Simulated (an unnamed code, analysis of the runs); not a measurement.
# linear Se chain: one bond drawn out, part 2 of 4

How fast does the current decay across a gap in a linear Se chain?

unnamed code; DFT PBE, plane waves, PAW; relaxation of a chain's period (the session's first sound run).

So far. Step 2 (The relaxed wire): The cell's length comes to 2.372 Å with no moment. Step 3 (Bands of the perfect wire): At the computed energy nearest the Fermi level there are 3 channels a spin, and the thermal average gives 3.00 G₀.

## 4. The open system, stretch of the bond -0.2 Å

This step: DFT PBE, plane waves, PAW; transmission of a junction in a chain (unnamed code).

System of this step: linear Se chain. The cell holds 13 atoms: 13 Se. Cell: a = 7.500 Å, b = 7.500 Å, c = 30.635 Å, α = 90.0°, β = 90.0°, γ = 90.0°. Vacuum lies along a and b. The structure's axis is c.

The cell is now read as a scatterer between two semi-infinite leads, named by two sites one period apart. The scattering states in its self-consistent potential are matched to the leads' states at each energy. One point across is taken, as for a wire in vacuum.

input.yaml

```yaml
crystal:
  lattice:
    - [7.5, 0.0, 0.0]
    - [0.0, 7.5, 0.0]
    - [0.0, 0.0, 30.6347356106]
  atoms:
    - { symbol: Se, position: [0.5, 0.5, 0.0] }
    - { symbol: Se, position: [0.5, 0.5, 0.077425272] }
    - { symbol: Se, position: [0.5, 0.5, 0.154850544] }
    - { symbol: Se, position: [0.5, 0.5, 0.232275816] }
    - { symbol: Se, position: [0.5, 0.5, 0.309701088] }
    - { symbol: Se, position: [0.5, 0.5, 0.38712636] }
    - { symbol: Se, position: [0.5, 0.5, 0.458023096] }
    - { symbol: Se, position: [0.5, 0.5, 0.535448368] }
    - { symbol: Se, position: [0.5, 0.5, 0.61287364] }
    - { symbol: Se, position: [0.5, 0.5, 0.690298912] }
    - { symbol: Se, position: [0.5, 0.5, 0.767724184] }
    - { symbol: Se, position: [0.5, 0.5, 0.845149456] }
    - { symbol: Se, position: [0.5, 0.5, 0.922574728] }
kpoints:
  mp_grid: { grid: [1, 1, 4] }
scf:
  occupations: { method: fermi_dirac, width: 0.05 }
hamiltonian:
  xc: pbe
output:
  transmission:
    e_range: [-2, 2]
    de: 0.035
    kmesh: [1, 1]
    reduced_basis: true
    leads: [[12, 0]]
  dos: { projected: true, e_range: [-4, 3] }
  write_potential: true
  write_density: true
  volumetric_format: npy
```

Command:

```sh
$ dft run input.yaml --threads 4 --pin off --max-ram 8192MiB --backend cpu --events-out ev --progress --plain --runs-dir out
```

Numbers of over 12 decimals in the logs are rounded to 6 here.

Log:

```text
[...]
Crystal: 13 atoms, lattice volume = 1723.204 Å³
Basis set: ecut = 420 eV, 33767 PW (Γ)
Bands: 125, of which v1, the nominal top of the filled ones, is band 104 counted from 1 (103 counted from 0)
Symmetry: 16 space group operations
[...]
k-points: 3 of 4
[...]
SCF iter   1: F=—  HF=-71090.398419 eV  |F-HF|=—  |Δ(HF+E_count)|=         —  Δρ=2.75e-3  dr2=4.44e-1  ethr=1.77e-3  ⟨swp⟩=6.0  Hψ=1294  notcnv=0  defer=3
[...]
SCF iter   7: F=-71090.343752 eV  HF=-71090.343752 eV  |F-HF|=2.31e-9  |Δ(HF+E_count)|=   8.64e-7  Δρ=1.23e-6  dr2=4.06e-8  ethr=4.81e-11  ⟨swp⟩=10.7  Hψ=1375  notcnv=0
SCF 1 converged in 7 iterations: F = -71090.343752 eV  dr2 = 4.06e-8
[...]
transmission: 38 of 228 steps passed
transmission: 76 of 228 steps passed
[...]
transmission: 228 of 228 steps passed
WARN: The output density's exchange-correlation potential varies sharply where the density is thin. Do not read a vacuum level from v_tot or v_xc, or from such a field of the output density. On a cell that repeats whose density bears no net charge and no dipole along the vacuum's axis use v_es (v_loc + v_h of the components); under efield.dipole_correction with no amplitude use v_es + v_field, which holds any externa [...]
SCF converged after 7 iterations
Free energy (F): -71090.343752 eV
[...]
Internal energy: -71090.274358 eV  (E = F + TS)
E sigma→0 (E₀):  -71090.309055 eV
Entropy (-TS):   -0.069394 eV (-5.338 meV/atom)
Fermi energy:    -2.904492 eV
[...]
--- Band table (eV) ---
  k-point 0: bands = [... 100 lower, -3.8316, -3.8316, -2.8706, -2.8706, -2.8340, -2.8340, -2.0906, -2.0906, ... 17 higher]
  k-point 1: bands = [... 100 lower, -3.6144, -3.6144, -3.1017, -3.1017, -2.6151, -2.6151, -2.5580, -2.2115, ... 17 higher]
  k-point 2: bands = [... 100 lower, -3.3881, -3.3712, -3.3285, -3.3285, -3.1832, -2.4220, -2.4220, -2.3733, ... 17 higher]
--- Transmission ---
  basis      : 497 plane waves across, 38 finite elements along
  points     : 1, standing for a mesh of 1 x 1
[...]
crystal 0  : Se1, at the sites [12, 0], period 2.3719 Å, over 30.83 Å; its Hamiltonian steps by up to 16.7 meV
[...]
filled         : 3.9 meV under the level at which it is neutral
    channels       : 3.000000e0 a spin
[...]
junction   : crystal 0 to crystal 0, -1.88 to 26.38 Å
    transmission   : 2.926778e0 a spin
    error estimate : 6.316557e-4 a spin from the reduction of the transverse basis, at the most 3.080539e-3 at 0.940000 eV
    conductance    : 4.0314e14 S/m² at 300 K (4.0314e14 on every other energy)
    error estimate : 0.0 % from the energy spacing and 0.0 % from band edges of the leads and from resonances (wavevectors taken as independent; lower de), 0.0 % from the reduction of the transverse basis, 0.1 % from the steps of its leads' Hamiltonians or their offsets (lay more layers), 0.0 % from the distance to neutral
    resistance     : 6.0615e-5 Ω µm² beyond half of each lead's own
```

It took 25 s on 4 threads of Intel Xeon Platinum 8488C (Sapphire Rapids), shared host; peak memory 3.2 GiB; 91 s of CPU time.

Numbers from this step:

- energy at zero smearing: -71090.3091 eV
- transmission at the energy nearest the Fermi level, one spin: 2.927
- step of the lead's Hamiltonian: 16.7 meV
- conductance of the junction: 2.927 G₀

The transmission, one spin by energy, zero at the Fermi level:

```tsv
energy (eV)	transmission, one spin
-2.00	2.75
-1.90	2.77
-1.79	2.78
-1.69	2.79
-1.58	2.80
-1.48	2.80
-1.37	2.81
-1.23	2.83
-1.12	2.84
-1.02	2.85
-0.92	2.86
-0.81	2.87
-0.70	2.88
-0.60	2.88
-0.49	2.89
-0.39	2.90
-0.28	2.91
-0.18	2.92
-0.07	2.92
-0.01	2.93
0.07	2.93
0.14	2.93
0.17	2.93
0.28	2.93
0.38	2.91
0.48	2.89
0.59	2.86
0.69	2.81
0.80	2.76
0.91	2.72
1.01	0.952
1.11	0.951
1.22	0.951
1.36	0.950
1.47	0.950
1.57	0.949
1.68	0.949
1.78	0.949
1.89	0.948
1.99	0.948
```

Table of open channels of the lead, one spin by energy, zero at the Fermi level:

```tsv
energy (eV)	open channels of the lead, one spin
-2.000	3
-1.895	3
-1.790	3
-1.685	3
-1.615	3
-1.510	3
-1.405	3
-1.300	3
-1.195	3
-1.090	3
-0.985	3
-0.915	3
-0.810	3
-0.705	3
-0.600	3
-0.495	3
-0.390	3
-0.285	3
-0.215	3
-0.110	3
-0.005	3
0.100	3
0.205	3
0.310	3
0.415	3
0.485	3
0.590	3
0.695	3
0.800	3
0.905	3
1.010	1
1.115	1
1.185	1
1.290	1
1.395	1
1.500	1
1.605	1
1.710	1
1.815	1
1.885	1
```

Projected DOS an atom over height of the atomic layer and energy from the Fermi level. Layers: Se Se Se Se Se Se Se Se Se Se Se Se Se (hydrogen named only where alone); broadened by a Gaussian of 0.15 eV, since few k-points sample the long cell.

Values in states/eV, 22 rows by 13 columns, each cell a mean:
```
0.08 0.15 0.10 0.14 0.13 0.12 0.12 0.13 0.14 0.10 0.15 0.08 0.16
0.43 0.42 0.48 0.51 0.59 0.61 0.61 0.59 0.51 0.48 0.42 0.43 0.41
1.13 1.00 1.07 1.09 1.25 1.34 1.34 1.25 1.09 1.07 1.00 1.13 1.08
1.22 1.05 0.96 0.88 0.94 0.99 0.99 0.94 0.88 0.96 1.05 1.22 1.26
0.85 0.96 1.01 0.83 0.72 0.68 0.68 0.72 0.83 1.01 0.96 0.85 0.72
0.74 0.80 0.90 0.75 0.66 0.65 0.65 0.66 0.75 0.90 0.80 0.74 0.64
0.74 0.53 0.85 0.86 0.66 0.61 0.61 0.66 0.86 0.85 0.53 0.74 0.90
0.64 0.56 0.72 0.77 0.55 0.60 0.60 0.55 0.77 0.72 0.56 0.64 0.79
0.81 0.84 0.50 0.88 0.73 0.57 0.57 0.73 0.88 0.50 0.84 0.81 0.54
0.80 0.85 0.59 0.87 0.76 0.60 0.60 0.76 0.87 0.59 0.85 0.80 0.64
0.51 0.90 0.69 0.67 0.88 0.54 0.54 0.88 0.67 0.69 0.90 0.51 1.00
0.64 0.83 0.78 0.68 0.91 0.56 0.56 0.91 0.68 0.78 0.83 0.64 0.91
1.10 0.56 1.11 0.57 1.10 0.56 0.56 1.10 0.57 1.11 0.56 1.10 0.58
0.91 0.76 0.97 0.68 1.08 0.58 0.58 1.08 0.68 0.97 0.76 0.91 0.81
0.77 1.14 0.90 0.88 1.30 0.59 0.59 1.30 0.88 0.90 1.14 0.77 1.20
1.29 1.28 0.78 1.44 1.42 0.63 0.63 1.42 1.44 0.78 1.28 1.29 0.95
1.44 1.13 1.37 1.96 1.36 0.57 0.57 1.36 1.96 1.37 1.13 1.44 1.53
1.89 2.13 2.35 1.99 1.02 0.47 0.47 1.02 1.99 2.35 2.13 1.89 1.81
1.69 1.74 1.51 1.01 0.63 1.04 1.04 0.63 1.01 1.51 1.74 1.69 1.63
0.34 0.30 0.34 0.40 0.94 3.42 3.42 0.94 0.40 0.34 0.30 0.34 0.39
0.15 0.13 0.18 0.27 0.58 1.89 1.89 0.58 0.27 0.18 0.13 0.15 0.18
0.16 0.12 0.16 0.21 0.20 0.26 0.26 0.20 0.21 0.16 0.12 0.16 0.20
```
Columns: height of the atomic layer (Å) from 0 to 28.3; rows upwards: energy from the Fermi level (eV) from -3.98 to 1.47.

By hand: the program gives 4.0314 × 10^14 S/m² over the cell's cross-section of 56.25 Å² = 5.625 × 10^-19 m², so one cell conducts 2.268 × 10^-4 S. Divided by G0 = 2e²/h = 7.748 × 10^-5 S this is 2.93 G0, a resistance of 4.41 kΩ.

The conductance is 2.93 G₀, with 3 channels a spin open in the lead. The lead's Hamiltonian steps by 16.7 meV, which the program lets pass, though it counts in the error estimate.

## 5. The open system, stretch of the bond 0.3 Å

The bond is now opened by 0.3 Å, the other bonds kept.

The cell differs from the one that the last finished run ended in (c 30.635 → 31.135 Å).

input.yaml, the sections that differ from step 4:

```yaml
crystal:
  lattice:
    - [7.5, 0.0, 0.0]
    - [0.0, 7.5, 0.0]
    - [0.0, 0.0, 31.1347356106]
  atoms:
    - { symbol: Se, position: [0.5, 0.5, 0.0] }
    - { symbol: Se, position: [0.5, 0.5, 0.076181882] }
    - { symbol: Se, position: [0.5, 0.5, 0.152363763] }
    - { symbol: Se, position: [0.5, 0.5, 0.228545645] }
    - { symbol: Se, position: [0.5, 0.5, 0.304727526] }
    - { symbol: Se, position: [0.5, 0.5, 0.380909408] }
    - { symbol: Se, position: [0.5, 0.5, 0.466726829] }
    - { symbol: Se, position: [0.5, 0.5, 0.542908711] }
    - { symbol: Se, position: [0.5, 0.5, 0.619090592] }
    - { symbol: Se, position: [0.5, 0.5, 0.695272474] }
    - { symbol: Se, position: [0.5, 0.5, 0.771454355] }
    - { symbol: Se, position: [0.5, 0.5, 0.847636237] }
    - { symbol: Se, position: [0.5, 0.5, 0.923818118] }
# kpoints, scf, hamiltonian, output: as in step 4
```

Log:

```text
[...]
Crystal: 13 atoms, lattice volume = 1751.329 Å³
Basis set: ecut = 420 eV, 34249 PW (Γ)
Bands: 125, of which v1, the nominal top of the filled ones, is band 104 counted from 1 (103 counted from 0)
Symmetry: 16 space group operations
[...]
k-points: 3 of 4
[...]
SCF iter   1: F=—  HF=-71090.448004 eV  |F-HF|=—  |Δ(HF+E_count)|=         —  Δρ=2.88e-3  dr2=3.00e-1  ethr=1.77e-3  ⟨swp⟩=5.7  Hψ=1263  notcnv=0  defer=7
[...]
SCF iter   8: F=-71090.394628 eV  HF=-71090.394628 eV  |F-HF|=2.47e-9  |Δ(HF+E_count)|=   2.52e-7  Δρ=4.44e-7  dr2=5.28e-9  ethr=4.81e-11  ⟨swp⟩=10.7  Hψ=1188  notcnv=0
SCF 1 converged in 8 iterations: F = -71090.394628 eV  dr2 = 5.28e-9
[...]
transmission: 39 of 234 steps passed
transmission: 78 of 234 steps passed
[...]
transmission: 234 of 234 steps passed
[...]
SCF converged after 8 iterations
Free energy (F): -71090.394628 eV
[...]
Internal energy: -71090.319285 eV  (E = F + TS)
E sigma→0 (E₀):  -71090.356957 eV
Entropy (-TS):   -0.075344 eV (-5.796 meV/atom)
Fermi energy:    -3.022419 eV
[...]
--- Band table (eV) ---
  k-point 0: bands = [... 100 lower, -3.8520, -3.8520, -2.9993, -2.9993, -2.9348, -2.9348, -2.2771, -2.2771, ... 17 higher]
  k-point 1: bands = [... 100 lower, -3.6771, -3.6771, -3.1971, -3.1971, -2.8216, -2.7487, -2.7487, -2.3760, ... 17 higher]
  k-point 2: bands = [... 100 lower, -3.4903, -3.4903, -3.3855, -3.3855, -3.3755, -2.5879, -2.5879, -2.5067, ... 17 higher]
--- Transmission ---
  basis      : 497 plane waves across, 39 finite elements along
  points     : 1, standing for a mesh of 1 x 1
[...]
filled         : 45.5 meV over the level at which it is neutral
    channels       : 3.000000e0 a spin
[...]
junction   : crystal 0 to crystal 0, -1.88 to 26.88 Å
    transmission   : 2.795734e0 a spin
[...]
conductance    : 3.8506e14 S/m² at 300 K (3.8507e14 on every other energy)
[...]
resistance     : 1.7706e-4 Ω µm² beyond half of each lead's own
```

It took 25 s on 4 threads; peak memory 3.2 GiB.

Numbers from this step:

| Item | Value |
| --- | --- |
| energy at zero smearing | -71090.3570 eV |
| transmission at the energy nearest the Fermi level, one spin | 2.796 |
| step of the lead's Hamiltonian | 24.9 meV |
| conductance of the junction | 2.795 G₀ |

Transmission, one spin against energy, zero at the Fermi level:

energy (eV), transmission, one spin and a bar from the least value:
```
   -2.000       2.03 ##################
   -1.895       2.12 ###################
   -1.790       2.19 ####################
   -1.685       2.25 #####################
   -1.615       2.28 ######################
   -1.510       2.32 ######################
   -1.405       2.36 #######################
   -1.300       2.40 ########################
   -1.195       2.44 ########################
   -1.090       2.48 #########################
   -0.985       2.52 #########################
   -0.915       2.54 ##########################
   -0.810       2.57 ##########################
   -0.705       2.60 ###########################
   -0.600       2.63 ###########################
   -0.495       2.66 ############################
   -0.390       2.69 ############################
   -0.285       2.72 #############################
   -0.215       2.74 #############################
   -0.110       2.77 #############################
   -0.005       2.80 ##############################
    0.100       2.81 ##############################
    0.135       2.81 ##############################
    0.205       2.81 ##############################
    0.310       2.78 ##############################
    0.415       2.73 #############################
    0.485       2.67 ############################
    0.590       2.57 ##########################
    0.695       2.46 #########################
    0.800       2.44 ########################
    0.905       0.90 
    1.010       0.90 
    1.115       0.90 
    1.185       0.90 
    1.290       0.90 
    1.395       0.90 
    1.500       0.90 
    1.605       0.90 
    1.710       0.90 
    1.815       0.90 
    1.885       0.90
```

Projected DOS an atom over height of the atomic layer and energy from the Fermi level. Layers: Se Se Se Se Se Se Se Se Se Se Se Se Se (hydrogen named only where alone); broadened by a Gaussian of 0.15 eV, since few k-points sample the long cell.

Values in states/eV, 22 rows by 13 columns, each cell a mean:
```
0.09 0.15 0.11 0.12 0.14 0.14 0.12 0.11 0.15 0.09 0.17 0.08 0.17
0.35 0.37 0.28 0.26 0.24 0.24 0.26 0.28 0.37 0.35 0.43 0.35 0.43
1.27 1.19 1.08 0.89 0.80 0.80 0.89 1.08 1.19 1.27 1.20 1.21 1.20
1.20 1.28 1.37 1.23 1.15 1.15 1.23 1.37 1.28 1.20 0.93 0.93 0.93
0.71 0.69 0.93 1.08 1.11 1.11 1.08 0.93 0.69 0.71 0.83 0.97 0.83
0.75 0.59 0.78 0.95 1.01 1.01 0.95 0.78 0.59 0.75 0.81 0.91 0.81
1.06 0.63 0.58 0.88 1.05 1.05 0.88 0.58 0.63 1.06 0.75 0.54 0.75
0.74 0.66 0.51 0.67 0.89 0.89 0.67 0.51 0.66 0.74 0.58 0.65 0.58
0.54 1.05 0.52 0.60 1.05 1.05 0.60 0.52 1.05 0.54 0.58 1.03 0.58
0.56 0.85 0.69 0.55 1.03 1.03 0.55 0.69 0.85 0.56 0.80 0.66 0.80
0.63 0.77 1.00 0.46 1.20 1.20 0.46 1.00 0.77 0.63 1.12 0.41 1.12
0.96 0.53 1.09 0.44 1.19 1.19 0.44 1.09 0.53 0.96 0.67 0.87 0.67
1.14 0.46 1.20 0.43 1.27 1.27 0.43 1.20 0.46 1.14 0.53 1.09 0.53
0.60 1.02 0.84 0.71 1.26 1.26 0.71 0.84 1.02 0.60 1.17 0.52 1.17
0.75 1.39 0.57 1.09 1.29 1.29 1.09 0.57 1.39 0.75 0.96 1.03 0.96
1.32 1.36 0.50 1.59 1.29 1.29 1.59 0.50 1.36 1.32 0.88 1.33 0.88
1.61 0.94 1.26 2.12 1.14 1.14 2.12 1.26 0.94 1.61 1.52 1.17 1.52
1.65 1.98 2.69 2.30 0.90 0.90 2.30 2.69 1.98 1.65 1.93 2.19 1.93
1.66 1.78 1.75 1.15 0.39 0.39 1.15 1.75 1.78 1.66 1.67 1.73 1.67
0.44 0.33 0.30 0.29 0.17 0.17 0.29 0.30 0.33 0.44 0.43 0.37 0.43
0.22 0.15 0.13 0.20 0.21 0.21 0.20 0.13 0.15 0.22 0.18 0.12 0.18
0.23 0.17 0.12 0.18 0.25 0.25 0.18 0.12 0.17 0.23 0.18 0.11 0.18
```
Columns: height of the atomic layer (Å) from 2.37 to 31.1 (not evenly spaced); rows upwards: energy from the Fermi level (eV) from -3.98 to 1.47.

The conductance is 2.80 G₀, with 3 channels a spin open in the lead. The conductance is 0.96 times that of the last run that gave one. The lead's Hamiltonian steps by 24.9 meV, which the program lets pass, though it counts in the error estimate.

## 6. Landauer integrals

This step: Landauer integrals over the computed T(E), interpolated linearly between its energies (analysis of the runs above).

Conductance and thermopower are moments of T(E) over the thermal window; sliding the window along E stands for a gate that leaves T(E) rigid.

Numbers from this step:

```
conductance at 300 K, interpolated from T(E) : 2.795 G₀
thermopower at 300 K                         : -0.4434 μV/K
Lorenz number over L0                        : 0.9981
```

T(E) held rigid; rough near sharp steps of T(E). Table of conductance at 300 K by shift of the leads' level:

shift of the leads' level (eV), conductance at 300 K (G₀) and a bar from the least value:
```
     -1.6       2.29 ######################
     -1.4       2.36 #######################
     -1.2       2.44 ########################
     -1.0       2.51 #########################
     -0.8       2.58 ##########################
     -0.6       2.63 ###########################
     -0.4       2.68 ############################
     -0.2       2.75 #############################
      0.0       2.80 ##############################
      0.2       2.80 ##############################
      0.4       2.73 #############################
      0.6       2.56 ##########################
      0.8       2.40 ########################
      1.0       0.92 
      1.2       0.90 
      1.4       0.90 
      1.6       0.90
```

T(E) held rigid; rough near sharp steps of T(E). The thermopower at 300 K by shift of the leads' level:

shift of the leads' level (eV), thermopower at 300 K (μV/K) and a bar from the least value:
```
    -1.65       -1.5 
    -1.55       -1.2 
    -1.40       -1.1 
    -1.30       -1.1 
    -1.20       -1.2 
    -1.10       -1.1 
    -0.95       -1.0 
    -0.85       -0.9 
    -0.75       -0.8 #
    -0.65       -0.7 #
    -0.50       -0.8 #
    -0.40       -0.8 #
    -0.30       -0.8 
    -0.15       -0.8 #
    -0.05       -0.6 #
     0.05       -0.3 #
     0.15        0.1 #
     0.30        0.9 ##
     0.40        1.7 ##
     0.50        2.5 ###
     0.65        2.6 ###
     0.75        2.2 ###
     0.85       29.0 #######################
     0.95       38.6 ##############################
     1.10        0.4 #
     1.20        0.0 #
     1.30        0.0 #
     1.40        0.0 #
     1.55        0.0 #
     1.65        0.0 #
```

The two levels move by half the bias each and T(E) is held rigid. Current from the zero-bias T(E) against bias:

```tsv
bias (V)	current from the zero-bias T(E) (μA)
0.000	0
0.100	21.7
0.200	43.3
0.300	64.9
0.400	86.4
0.500	108
0.600	129
0.700	150
0.800	172
0.900	192
1.000	213
1.100	234
1.200	254
1.300	274
1.400	293
1.500	313
1.600	332
1.700	351
1.800	369
1.900	383
2.000	397
```

By hand, Mott's formula: S = −(π²k²T/3e) d ln T/dE, and π²k²T/3e = 7.33 μV/K × eV at 300 K. The computed T is 2.78 at -0.075 eV and 2.81 at +0.065 eV, so d ln T/dE ≈ 0.0635 per eV and S ≈ -0.466 μV/K, against -0.443 from the integrals.

The thermopower is -0.443 μV/K. The Lorenz ratio is 1.00, where the Wiedemann-Franz law gives 1. Moving the level by up to 0.1 eV either way gives -0.67 to -0.12 μV/K.

(Continued in part 3 of 4.)

[Logs are printed without paths, hosts, clocks, repeated set-up lines and the standing remarks that a program may print on its own settings, such as how far it seeks lower states.]

[Hosts, paths, dates, database ids (printed as entryN), source tags and the programs' standing remarks are cut or masked in the printed files.]
